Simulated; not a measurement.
# λ, α²F and ρ(T) of IrAu in the L10 ordering, part 2 of 5

Each step names its level of theory.

So far. Step 2 (Relaxation): The largest force is now zero by symmetry and the largest stress component 0.019 GPa. Step 3 (Tight relaxation): The largest force is now zero by symmetry and the largest stress component 0.0025 GPa, small enough for phonons.

The structure was built from a prototype and need not be the compound's stable phase.

### Step 4. Lattice stability: q 2×2×1, k 6×6×4

Level of this step: DFT PBE, scalar-relativistic, plane waves, PAW.

Couplings are defined for a stable lattice alone, so phonons come first.

input.yaml

```yaml
crystal:
  lattice:
    - [2.8513991419, 0.0, 0.0]
    - [0.0, 2.8513991419, 0.0]
    - [0.0, 0.0, 3.9505836718]
  atoms:
    - { symbol: Au, position: [0.0, 0.0, 0.0] }
    - { symbol: Ir, position: [0.5, 0.5, 0.5] }
kpoints:
  mp_grid: { grid: [6, 6, 4] }
hamiltonian:
  xc: pbe
scf:
  occupations: { method: methfessel_paxton, width: 0.2 }
output:
  eigenvalues: true
phonons:
  method: dfpt
  qmesh: [2, 2, 1]
  temperatures: { t_max: 1000, t_step: 50 }
  qpath:
    path:
      - [[0.0, 0.0, 0.0], [0.0, 0.5, 0.0], [0.5, 0.5, 0.0], [0.0, 0.0, 0.0], [0.0, 0.0, 0.5], [0.0, 0.5, 0.5], [0.5, 0.5, 0.5], [0.0, 0.0, 0.5]]
      - [[0.0, 0.5, 0.0], [0.0, 0.5, 0.5]]
      - [[0.5, 0.5, 0.0], [0.5, 0.5, 0.5]]
    npoints: 10
```

On the command line:

```console
$ dft run input.yaml --threads 4 --pin off --max-ram 8192MiB --backend cpu --events-out ev --progress --plain --runs-dir out
```

Numbers of over 12 decimals in the logs are rounded to 6 here.

Log:

```text
[...]
Crystal: 2 atoms, lattice volume = 32.120 Å³
Basis set: ecut = 420 eV, 633 PW (Γ), exchange–correlation on 40×40×54 points (8 copies of the dense FFT grid, shifted against one another)
Bands: 22, of which v1, the nominal top of the filled ones, is band 18 counted from 1 (17 counted from 0)
Symmetry: 16 space group operations
k-points: 30 of 144
[...]
SCF iter   1: F=—  HF=-25083.609969 eV  |F-HF|=—  |Δ(HF+E_count)|=         —  Δρ=7.03e-3  dr2=8.44e-3  ethr=1.77e-3  ⟨swp⟩=4.1  Hψ=2411  notcnv=0
[...]
SCF iter   9: F=-25083.609719 eV  HF=-25083.609719 eV  |F-HF|=3.64e-12  |Δ(HF+E_count)|=  1.46e-11  S|Δr|=    0.00e0  Δρ=1.61e-7  dr2=7.42e-12  ethr=1.00e-12  ⟨swp⟩=5.3  Hψ=2752  notcnv=0
SCF 1 converged in 9 iterations: F = -25083.609719 eV  dr2 = 7.42e-12
[...]
phonons: the bands overlap, so this run is a metal and interpolates without the dipole-dipole term. If the crystal is really an insulator or semiconductor, its LO-TO splitting is missing
NSCF: frozen V_eff on 30 k-points
WARN: eigensolver did not converge (k=2): 1 band(s) unlocked after 20 sweeps at ethr=1.12e-12 eV (storage-precision floor; scheduled 1.00e-12 eV) (lowest unlocked band 21, counted from 0; max residual 8.09e-7 eV among the unlocked bands, 1.94e-6 eV over every band; other slots of this pass that fall short are told together in one closing line; warning suppressed until the next SCF loop or pass starts)
WARN: eigensolver did not converge in 2 slots of this pass, the one above among them; of largest residual over every band (k=4): 1 band(s) unlocked (lowest unlocked band 21, counted from 0; max residual 7.96e-5 eV among the unlocked bands, 7.96e-5 eV over every band); of lowest unlocked band (k=2): band 21
[...]
DFPT response loops at q = (0, 0, 0) (fractional): preconditioner auto → Kerker (q_TF=auto, 2.781 Å⁻¹) (partly filled bands, converged f_vac=0.000); β = 1.00, the filter's whole step (`scf.mixing.beta` (0.50) is not read by the response loops under this deck's `scf.mixing.preconditioner`; to damp them name `kerker` or `kerker_dos`, under which they read `scf.mixing.beta`, and type it under 1.00, their step now; both keys bind the ground state too); Broyden in place of MSR1
[...]
SCF converged after 9 iterations
Stability not checked: this state was not tested for a lower state beside it, because cold or Methfessel-Paxton smearing, or corrected tetrahedra, fill the levels in a way that the test cannot read (fill_not_monotonic; see scf.lower_state_search)
Free energy (F): -25083.609719 eV
[...]
Internal energy: -25083.606720 eV  (E = F + TS)
E sigma→0 (E₀):  -25083.608969 eV
Entropy (-TS):   -0.002999 eV (-1.499 meV/atom)
Fermi energy:    21.816623 eV
[...]
--- Band table (eV; the first three rows and the last of 30) ---
  k-point 0: bands = [... 14 lower, 18.8792, 20.1613, 22.3135, 22.3135, 22.3641, 23.6598, 30.1345, 32.4344]
  k-point 1: bands = [... 14 lower, 18.9513, 19.3919, 21.1084, 21.5400, 21.5400, 22.2435, 34.2036, 34.2036]
  k-point 2: bands = [... 14 lower, 18.1279, 19.0283, 19.9001, 20.7436, 20.7436, 22.1183, 37.8883, 37.8883]
  k-point 29: bands = [... 14 lower, 18.3626, 20.1115, 20.9587, 23.5193, 26.8108, 29.2177, 29.4946, 29.4946]
--- Phonons (Γ-DFPT): 4 representative perturbations + reference (Σ response iterations 12) ---
  ASR residual: 6.871e-5 → 0.000e0 eV/Å²; symmetrization residual: 3.045e-6 eV/Å²
  ASR residual per site (eV/Å²): 4.68e-5 6.87e-5
  Γ frequencies (cm⁻¹): 0.00 0.00 0.00 125.88 125.88 179.13
--- Phonons (arbitrary-q DFPT): 3 irreducible q on the 2×2×1 mesh ---
  q = [0.0000, 0.0000, 0.0000] (star 1, of the zone-centre solve; hermiticity 5.31e-7, symmetrization 9.81e-13): -0.00 0.00 0.00 125.88 125.88 179.13
  q = [0.0000, -0.5000, 0.0000] (star 2, 6 solved perturbations on 48 of 144 k-point pairs; hermiticity 3.97e-8, symmetrization 2.54e-8): 81.12 92.36 97.23 117.99 123.50 165.45
  q = [-0.5000, -0.5000, 0.0000] (star 1, 4 solved perturbations in 156 linear systems a pass and spin channel, the states on 48 of 144 k-point pairs; hermiticity 3.18e-6, symmetrization 1.32e-10): 107.21 107.21 111.28 145.51 177.39 177.39
  sum rule: each row above includes the acoustic sum rule's correction from the zone centre's row sums; it moved no ω² by more than (0.31 cm⁻¹)²
  mesh force constants: q→R imaginary residual 7.76e-41; ASR residual 6.871e-5 → 0.000e0 eV/Å²; symmetrization residual 3.553e-15 eV/Å²
  interpolated dispersion: 93 rows × 6 modes
  density of states and harmonic sums: on the 22×22×16 q-mesh, interpolated from the force constants of a 2×2×1 supercell (no non-analytic term)
  largest difference from the sums on the solved wave vectors: F 1.53e-1 eV, S 2.17e-4 and C_V 6.46e-5 eV/K
  zero-point energy: 0.043243 eV/cell   skipped modes (ω ≤ 0): 3   left out of the sums: 6.46e-5 of the cell's modes: C_V's classical limit lies that fraction below 3 k_B per atom; for a crystal, a wire or a layer, F and S can be off by more, and a phonons.interpolated_qmesh denser along its periods is the remedy for the sampling
```

Elapsed: 7.8 s, on 4 threads of Intel Xeon Platinum 8559C (Emerald Rapids), shared host; peak memory 0.54 GiB; 27 s of CPU time.

In the SCF lines HF is the Harris–Foulkes energy and dr2 the Hartree energy of the density residual, in eV; the loop may stop once dr2 is under the threshold and the program's other checks hold. Hψ counts applications of the Hamiltonian.

This step gave:

```
zero point energy                                                              : 0.04324 eV/cell
share of imaginary modes in the plain interpolation between solved wavevectors : 0
highest frequency, solved or plainly interpolated                              : 179.1 cm⁻¹
Debye temperature (second moment)                                              : 223 K
```

Solved on the 2×2×1 mesh alone; all other wavevectors are interpolated, and an axis with one point has no dispersion of its own. Phonon branches along the path, in cm⁻¹:

```tsv
point	branch 1	branch 2	branch 3	branch 4	branch 5	branch 6
Γ	0	0	0	126	126	179
halfway	47	48	91	117	145	158
X	81	92	97	118	124	166
halfway	98	104	115	122	151	171
M	107	107	111	146	177	177
halfway	76	77	112	130	148	153
Γ	0	0	0	126	126	179
halfway	48	48	68	116	116	166
Z	88	88	90	90	126	127
halfway	85	94	108	111	122	133
R	81	92	97	118	124	166
halfway	115	116	122	126	128	162
A	111	133	133	146	159	159
halfway	112	112	117	118	130	130
Z	88	88	90	90	126	127
jump to X	81	92	97	118	124	166
halfway	81	92	97	118	124	166
R	81	92	97	118	124	166
jump to M	107	107	111	146	177	177
halfway	111	118	118	146	170	170
A	111	133	133	146	159	159
```

The phonon branches as a text plot (rows in cm⁻¹):

```
    175 |**        *****    ****                             **
    168 |  *  ******   **  *    *        **             *****  *
    160 |               *              **  ******               *
    153 |   **    *      **      *
    146 |        *   **  **           *      *****           ****
    138 |  * *     **  **  *      *         **    *
    131 | *     *        *  **              ****** *            *
    123 |***  **  *       ******   ***********   ** *********  *
    116 |   ** *****            * *  *********   *****  ***** *
    108 |    *     *******       *  * *    *  ***   **       ****
    101 |   * ******   *  *         **   **          ** *****
     93 |      * *      *        **********           *******
     86 |     * *                  ****  *
     78 |  *  **         * *      *    **               *****
     71 |    *                  *
     63 |    *            *      *
     56 |   *             * *
     49 |                  *    *
     41 | **               *   *
     34 |  *                *
     26 |                   ** *
     19 |**                  *
     11 |*                   **
      4 |
         Γ     X     M        Γ   Z     R      A       Z|X R|M  A
```

Lowest modes at the softest wavevector of the mesh. The modes at q = (0.000, 0.500, 0.000) (shares of kinetic energy by element, %):

```tsv
mode	frequency (cm⁻¹)	Au %	Ir %
1	81.1	100	0
2	92.4	0	100
3	97.2	0	100
4	118.0	100	0
5	123.5	0	100
6	165.5	100	0
```

Displacements in mode 1 (81.1 cm⁻¹), the largest set to 1, in the home cell:
```
Au1 1.00 0.00 0.00
Ir2 0.00 0.00 0.00
```

Displacements in mode 5 (123.5 cm⁻¹), the largest set to 1, in the home cell:
```
Au1 0.00 0.00 0.00
Ir2 0.00 1.00 0.00
```

Among the solved wavevectors the lowest mode, translations apart, is 81.1 cm⁻¹, so these are real on this k mesh.

(Part 2 of 5 ends here.)

[Logs are printed without paths, hosts, clocks, repeated set-up lines and the standing remarks that a program may print on its own settings, such as how far it seeks lower states.]

[Hosts, paths, dates, database ids (printed as entryN), source tags and the programs' standing remarks are cut or masked in the printed files.]
